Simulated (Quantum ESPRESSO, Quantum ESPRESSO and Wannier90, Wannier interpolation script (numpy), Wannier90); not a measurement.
# Turning the moments of 1T FeI2 monolayer

The moments of 1T FeI2 monolayer are set along different axes. Does the Hall vector follow them, and does its size change?

Method: PBE with U = 2.25 eV on Fe, plane waves, spinors with spin–orbit coupling; Wannier interpolation, in Quantum ESPRESSO and Wannier90.

Report form: the programs' logs are mostly left out.

## (1) The structure

The cell holds 3 atoms: 1 Fe and 2 I. Its edges and angles: a = 3.718 Å, b = 3.718 Å, c = 16.130 Å, α = 90.0°, β = 90.0°, γ = 120.0°. own sheet built from covalent radii, 13 A of vacuum; start for a relaxation. Vacuum lies along c.

 

## (2) Coarse relaxation

The built sheet is only a guess, so atoms and in-plane cell are relaxed first, cheaply: no spin–orbit coupling and a coarse mesh. The height of the cell is held.

relax.in

```
&control
  calculation = 'vc-relax', prefix = 'w', outdir = './tmp', pseudo_dir = './pseudo', forc_conv_thr = 2e-03, etot_conv_thr = 1e-5, nstep = 45
/
&system
  ibrav = 0, nat = 3, ntyp = 2
  ecutwfc = 81
  occupations = 'smearing', smearing = 'fd', degauss = 0.003675
  nspin = 2
  starting_magnetization(1) = 0.375
/
&electrons
  conv_thr = 1e-09, mixing_beta = 0.4, electron_maxstep = 100
/
&ions
/
&cell
  cell_dofree = '2Dxy', press_conv_thr = 2.0
/
CELL_PARAMETERS angstrom
 3.7181200000 0.0000000000 0.0000000000
 -1.8590600000 3.2199860000 0.0000000000
 0.0000000000 0.0000000000 16.1300000000
ATOMIC_SPECIES
 Fe 1.0 Fe.upf
 I 1.0 I.upf
ATOMIC_POSITIONS crystal
 Fe 0.0000000000 0.0000000000 0.5000000000
 I 0.3333333300 0.6666666700 0.5969431300
 I 0.6666666700 0.3333333300 0.4030568700
K_POINTS automatic
 5 5 1 0 0 0
HUBBARD ortho-atomic
 U Fe-3d 2.25
```

Launch:

```
$ OMP_NUM_THREADS=1 mpirun -n 4 pw.x -nk 4 -in relax.in > relax.out
```

Wall time 6 min (4 MPI ranks of Arm Neoverse V1, shared host); 24 min of CPU time.

Over 11 geometries the lattice constant goes from 3.718 to 3.909 Å and the thickness between the outer atoms from 3.13 to 3.35 Å; the total force ends at 0.14 eV/Å.

## (3) Relaxation

A finer mesh and a tighter force limit carry the relaxation on; a new start also renews the basis for the changed cell.

relax.in

```
&control
  calculation = 'vc-relax', prefix = 'w', outdir = './tmp', pseudo_dir = './pseudo', forc_conv_thr = 4e-04, etot_conv_thr = 1e-5, nstep = 45
/
&system
  ibrav = 0, nat = 3, ntyp = 2
  ecutwfc = 81
  occupations = 'smearing', smearing = 'fd', degauss = 0.003675
  nspin = 2
  starting_magnetization(1) = 0.375
/
&electrons
  conv_thr = 1e-09, mixing_beta = 0.4, electron_maxstep = 100
/
&ions
/
&cell
  cell_dofree = '2Dxy', press_conv_thr = 0.5
/
CELL_PARAMETERS angstrom
 3.9088550547 0.0000000000 0.0000000000
 -1.9544275273 3.3851677771 0.0000000000
 0.0000000000 0.0000000000 16.1300000000
ATOMIC_SPECIES
 Fe 1.0 Fe.upf
 I 1.0 I.upf
ATOMIC_POSITIONS crystal
 Fe 0.0000000000 -0.0000000000 0.5000000000
 I 0.3333333333 0.6666666667 0.6038343076
 I 0.6666666667 0.3333333333 0.3961656924
K_POINTS automatic
 7 7 1 0 0 0
HUBBARD ortho-atomic
 U Fe-3d 2.25
```

Elapsed: 7.9 min, on 4 MPI ranks; 31 min of CPU time.

Over 12 geometries the lattice constant goes from 3.909 to 3.976 Å and the thickness between the outer atoms from 3.35 to 3.31 Å; the total force ends at 0.11 eV/Å.

## (4) Self-consistent run, Quantum ESPRESSO

Without spin–orbit coupling the anomalous Hall conductivity of a collinear magnet vanishes, so the run uses two-component states. It also sets the energy scale for the windows of the Wannier step. With the coupling on, the direction of the moments lowers the symmetry and decides which components may be finite.

Starting order: parallel moments, majority spin along (0.00, 0.00, 1.00).

scf.in

```
&control
  calculation = 'scf', prefix = 'w', outdir = './tmp', pseudo_dir = './pseudo'
/
&system
  ibrav = 0, nat = 3, ntyp = 2
  ecutwfc = 77
  occupations = 'smearing', smearing = 'fd', degauss = 0.003675
  nbnd = 39
  noncolin = .true., lspinorb = .true.
  starting_magnetization(1) = 0.375, angle1(1) = 0.0000, angle2(1) = 0.0000
/
&electrons
  conv_thr = 1e-09, mixing_beta = 0.4, mixing_mode = 'plain', electron_maxstep = 100
/
CELL_PARAMETERS angstrom
 3.97612450 0.00000000 0.00000000
 -1.98806225 3.44342482 0.00000000
 0.00000000 0.00000000 16.13000000
ATOMIC_SPECIES
 Fe 1.0 Fe.upf
 I 1.0 I.upf
ATOMIC_POSITIONS crystal
 Fe -0.00000000 -0.00000000 0.50000000
 I 0.33333333 0.66666667 0.60250078
 I 0.66666667 0.33333333 0.39749922
K_POINTS automatic
 6 6 1 0 0 0
HUBBARD ortho-atomic
 U Fe-3d 2.25
```

Launch:

```
$ OMP_NUM_THREADS=1 mpirun -n 4 pw.x -nk 4 -in scf.in > scf.out
```

Elapsed: 1.8 min, on 4 MPI ranks.

This step gave:

```
Fermi energy           : -0.1444 eV
magnetization          : 0, 0, 3.99 μB
absolute magnetization : 4 μB
```

The run ends ferromagnetic, in the typed pattern.

## (5) States on the Wannier mesh

This interface needs every point of a uniform mesh, without symmetry, and many empty states for the outer window.

nscf.in

```
&control
  calculation = 'nscf', prefix = 'w', outdir = './tmp', pseudo_dir = './pseudo', verbosity = 'low'
/
&system
  ibrav = 0, nat = 3, ntyp = 2
  ecutwfc = 77
  occupations = 'smearing', smearing = 'fd', degauss = 0.003675
  nbnd = 102
  noncolin = .true., lspinorb = .true.
  starting_magnetization(1) = 0.375, angle1(1) = 0.0000, angle2(1) = 0.0000
  nosym = .true., noinv = .true.
/
&electrons
  conv_thr = 1e-09, mixing_beta = 0.4, mixing_mode = 'plain', electron_maxstep = 100, diago_full_acc = .true.
/
CELL_PARAMETERS angstrom
 3.97612450 0.00000000 0.00000000
 -1.98806225 3.44342482 0.00000000
 0.00000000 0.00000000 16.13000000
ATOMIC_SPECIES
 Fe 1.0 Fe.upf
 I 1.0 I.upf
ATOMIC_POSITIONS crystal
 Fe -0.00000000 -0.00000000 0.50000000
 I 0.33333333 0.66666667 0.60250078
 I 0.66666667 0.33333333 0.39749922
K_POINTS crystal
16
 0.0000000000 0.0000000000 0.0000000000 0.06250000
 0.0000000000 0.2500000000 0.0000000000 0.06250000
 0.0000000000 0.5000000000 0.0000000000 0.06250000
 ... (the rest of the uniform mesh)
HUBBARD ortho-atomic
 U Fe-3d 2.25
```

Launch:

```
$ OMP_NUM_THREADS=1 mpirun -n 4 pw.x -nk 4 -in nscf.in > nscf.out
```

Wall time 7.6 min (4 MPI ranks).

## (6) The interface to Wannier90

Overlaps between neighbouring points give spreads and the position operator; the spin matrices serve the spin current.

pw2wan.in

```
&inputpp
  outdir = './tmp', prefix = 'w', seedname = 'w'
  write_mmn = .true., write_amn = .true., write_spn = .true., spn_formatted = .true.
/
```

Launch:

```
$ OMP_NUM_THREADS=1 mpirun -n 4 pw2wannier90.x -in pw2wan.in > pw2wannier90.out
```

The job ended after 52 s (4 MPI ranks).

## (7) Wannier90

The subspace is chosen for smoothness across the zone with the frozen states kept; with no localisation steps the functions are the projections of the trial orbitals on that subspace.

w.win

```
num_wann = 28
num_bands = 94
exclude_bands = 1-8
dis_win_max = 16.72
dis_froz_max = 3.17
dis_num_iter = 100
dis_conv_tol = 1e-7
dis_mix_ratio = 0.8
num_iter = 0
conv_tol = 1e-6
conv_window = 4
num_print_cycles = 50
guiding_centres = true
spinors = true
spn_formatted = true
write_u_matrices = true
begin projections
f=-0.000000,-0.000000,0.500000:s;d
f=0.333333,0.666667,0.602501:s;p
f=0.666667,0.333333,0.397499:s;p
end projections
begin unit_cell_cart
ang
 3.97612450 0.00000000 0.00000000
 -1.98806225 3.44342482 0.00000000
 0.00000000 0.00000000 16.13000000
end unit_cell_cart
begin atoms_frac
Fe -0.00000000 -0.00000000 0.50000000
I 0.33333333 0.66666667 0.60250078
I 0.66666667 0.33333333 0.39749922
end atoms_frac
mp_grid = 4 4 1
begin kpoints
 0.0000000000 0.0000000000 0.0000000000
 0.0000000000 0.2500000000 0.0000000000
 0.0000000000 0.5000000000 0.0000000000
 ... (the rest of the uniform mesh)
end kpoints
```

Launch:

```
$ OMP_NUM_THREADS=1 mpirun -n 4 wannier90.x w > wannier90.out
```

This step gave:

* gauge-invariant spread: 32.58 Å²
* diagonal spread: 0.04214 Å²
* off-diagonal spread: 11.77 Å²
* total spread: 44.39 Å²

Interpolated by postw90 (geninterp) along a path through the zone, the model misses the run's bands near the Fermi energy by 19 meV r.m.s. (72 meV at most).

## (8) Sums over the zone

The Berry curvature peaks sharply where spin–orbit coupling splits states near the Fermi energy, so the sum is repeated on finer meshes, and a temperature smooths the occupation step.

A script takes Wannier90's subspace and gauge as they are, with no iterations of its own, and reads the exact spin matrices. Pairs of states closer than 0.02 eV are damped in the spin and orbital sums (the key broadening serves the optics alone). Meshes are rounded to multiples of the Wannier mesh, and the results are averaged over the point group, which imposes its zeros and equalities. The cell holds 16.1 Å along the normal, vacuum included. Logs give S/cm of that cell; tables and results give the sheet's conductance, and components with a current or field along the normal have no meaning. The axis is that of the majority spin, which the programs print as a positive magnetization.

berry.in

```
seed = w
model = wannier90
reduce_mesh = true
fermi_energy = -0.14028
temperature = 300
threads = 4
moments = 0.000 0.000 3.546  -0.000 0.000 0.114  -0.000 0.000 0.114
meshes = 48 48 1  100 100 1  152 152 1
outer_window = -14.02 16.72
frozen_window = -14.02 3.17
broadening = 0.1
plane = -0.5 -0.5 -0.0  1 0 0  0 1 0
plane_points = 61
filled_bands = 22
```

Launch:

```
$ python berry.py berry.in
```

Run time: 5.9 s. Hardware: 4 threads; peak memory 0.14 GiB; 13 s of CPU time.

The model follows the run's bands within 1.81 eV of the Fermi energy to 19 meV r.m.s. and 72 meV at worst, inside the 50 and 400 meV that were set as limits.

On the meshes from coarse to fine the Hall conductance at 300 K reads 0.000, 0.000 and 0.000 e²/h. The value is small.

On the meshes from coarse to fine the spin Hall component z:xy at 300 K reads 0.015, 0.015 and 0.015 (hbar/e) e²/h. The value is small.

The flow of the hybrid Wannier centres of the lowest 22 bands gives Chern number 0.

T = 300 K, mesh [152, 152, 1]. Anomalous Hall conductivity, xy against shift of the Fermi energy, zero at the neutral filling:

```tsv
shift of the Fermi energy (eV)	anomalous Hall conductivity, xy (e²/h)
-1.50	1.18
-1.40	2.07
-1.30	2.28
-1.20	2.35
-1.10	1.43
-1.00	-0.911
-0.90	-0.882
-0.80	-0.663
-0.65	-0.237
-0.55	-0.083
-0.45	-0.018
-0.35	-0.001
-0.25	0
-0.15	0
-0.05	0
0.00	0
0.05	0
0.15	0
0.25	-0.002
0.35	-0.04
0.45	-0.127
0.55	-0.208
0.65	-0.224
0.80	-0.093
0.90	-0.005
1.00	0
1.10	0.008
1.20	-0.007
1.30	-0.021
1.40	0.009
1.50	0.239
```

T = 300 K, mesh [152, 152, 1]. The spin Hall conductivity, z:xy by shift of the Fermi energy, zero at the neutral filling:

```tsv
shift of the Fermi energy (eV)	spin Hall conductivity, z:xy ((hbar/e) e²/h)
-1.50	1.53
-1.35	1.52
-1.20	2.07
-1.05	1.61
-0.95	0.904
-0.80	0.38
-0.65	0.134
-0.50	0.037
-0.35	0.015
-0.20	0.015
-0.05	0.015
0.00	0.015
0.05	0.015
0.20	0.014
0.35	-0.006
0.50	-0.075
0.65	-0.111
0.80	-0.054
0.95	-0.009
1.05	-0.007
1.20	-0.013
1.35	-0.016
1.50	0.092
```

## (9) The state with spin–orbit coupling, Quantum ESPRESSO

The moments are set along another axis, and the chain is run anew.

Starting order: parallel moments, majority spin along (1.00, 0.00, 0.00).

Edit scf.in of step 4 so:

```diff
@@ -9,3 +9,3 @@
   noncolin = .true., lspinorb = .true.
-  starting_magnetization(1) = 0.375, angle1(1) = 0.0000, angle2(1) = 0.0000
+  starting_magnetization(1) = 0.375, angle1(1) = 90.0000, angle2(1) = 0.0000
 /
```

Launch:

```
$ OMP_NUM_THREADS=1 mpirun -n 4 pw.x -nk 4 -in scf.in > scf.out
```

The job ended after 7.2 min (4 MPI ranks; 29 min of CPU time).

Numbers from this step:

* Fermi energy: -0.2044 eV
* magnetization: 3.99, 0, 0 μB
* absolute magnetization: 4 μB

The run ends ferromagnetic, in the typed pattern.

## (10) Wannier90

Wannier90 is run for this member, with no localisation steps.

Edit w.win of step 7 so:

```diff
@@ -3,4 +3,4 @@
 exclude_bands = 1-8
-dis_win_max = 16.72
-dis_froz_max = 3.17
+dis_win_max = 16.71
+dis_froz_max = 3.36
 dis_num_iter = 100
```

Launch:

```
$ OMP_NUM_THREADS=1 mpirun -n 4 wannier90.x w > wannier90.out
```

Numbers from this step:

```yaml
gauge_invariant_spread: 33.95 Å²
diagonal_spread: 0.05319 Å²
off_diagonal_spread: 12.46 Å²
total_spread: 46.46 Å²
```

Interpolated by postw90 (geninterp) along a path through the zone, the model misses the run's bands near the Fermi energy by 18 meV r.m.s. (108 meV at most).

## (11) Berry-phase sums

The same sums are made on Wannier90's model.

berry.in

```
seed = w
model = wannier90
reduce_mesh = true
fermi_energy = -0.19352
temperature = 300
threads = 4
moments = 3.548 0.000 0.000  0.112 0.000 0.000  0.112 0.000 0.000
meshes = 48 48 1  100 100 1  152 152 1
outer_window = -14.03 16.71
frozen_window = -14.03 3.36
broadening = 0.1
plane = -0.5 -0.5 -0.0  1 0 0  0 1 0
plane_points = 61
filled_bands = 22
```

Launch:

```
$ python berry.py berry.in
```

Run time: 7.9 s. Hardware: 4 threads; peak memory 0.14 GiB.

The model follows the run's bands within 2.05 eV of the Fermi energy to 18 meV r.m.s. and 108 meV at worst, inside the 50 and 400 meV that were set as limits.

The flow of the hybrid Wannier centres of the lowest 22 bands gives Chern number 0.

The magnetic point group allows no Hall current in the plane, so the Hall and Nernst sums vanish at every filling.

## (12) Side by side

```tsv
run	Hall conductance, xy (e²/h)	miss along the path near the Fermi energy, r.m.s. (eV)
spin along (0.00, 0.00, 1.00)	0	0.0189
spin along (1.00, 0.00, 0.00)	0	0.0183
```

```tsv
run	least direct gap of the model (eV)	Chern number
spin along (0.00, 0.00, 1.00)	0.628	0
spin along (1.00, 0.00, 0.00)	1.237	0
```

## (13) Outcome

| Quantity | Value |
| --- | --- |
| Hall conductance, xy, spin along (0.00, 0.00, 1.00) | 0 e²/h |
| Hall conductance, xy, spin along (1.00, 0.00, 0.00) | 0 e²/h |

In words: The sheet's Hall conductance is 0 e²/h with the spin along the normal and 0 e²/h with it in the plane, where the symmetry of this direction forbids it at every filling. The Chern number of the lowest bands stays 0 over the series. The free energy is lowest for spin along (0.00, 0.00, 1.00), by 9.0 meV a cell; on these meshes that difference is a rough guide at best. Only the intrinsic part is computed; wherever there are carriers, scattering adds side-jump and skew parts of either sign. The typed magnetic state was kept; it was not shown to be the lowest, and a real sample may order otherwise.

[Logs and program files are shortened in this print: banners, set-up blocks, solver, clock and traceback lines can be left out without a mark of their own.]

[Logs are printed without paths, hosts, clocks, repeated set-up lines and the standing remarks that a program may print on its own settings, such as how far it seeks lower states.]

[Hosts, paths, dates, database ids (printed as entryN), source tags and the programs' standing remarks are cut or masked in the printed files.]

[Where a cell is said to come from a database of computed structures, the database is the Materials Project.]

[Lattice constants of own cells that a recipe calls measured were typed without a cited source.]

[This study's Quantum ESPRESSO runs used version 7.5.]
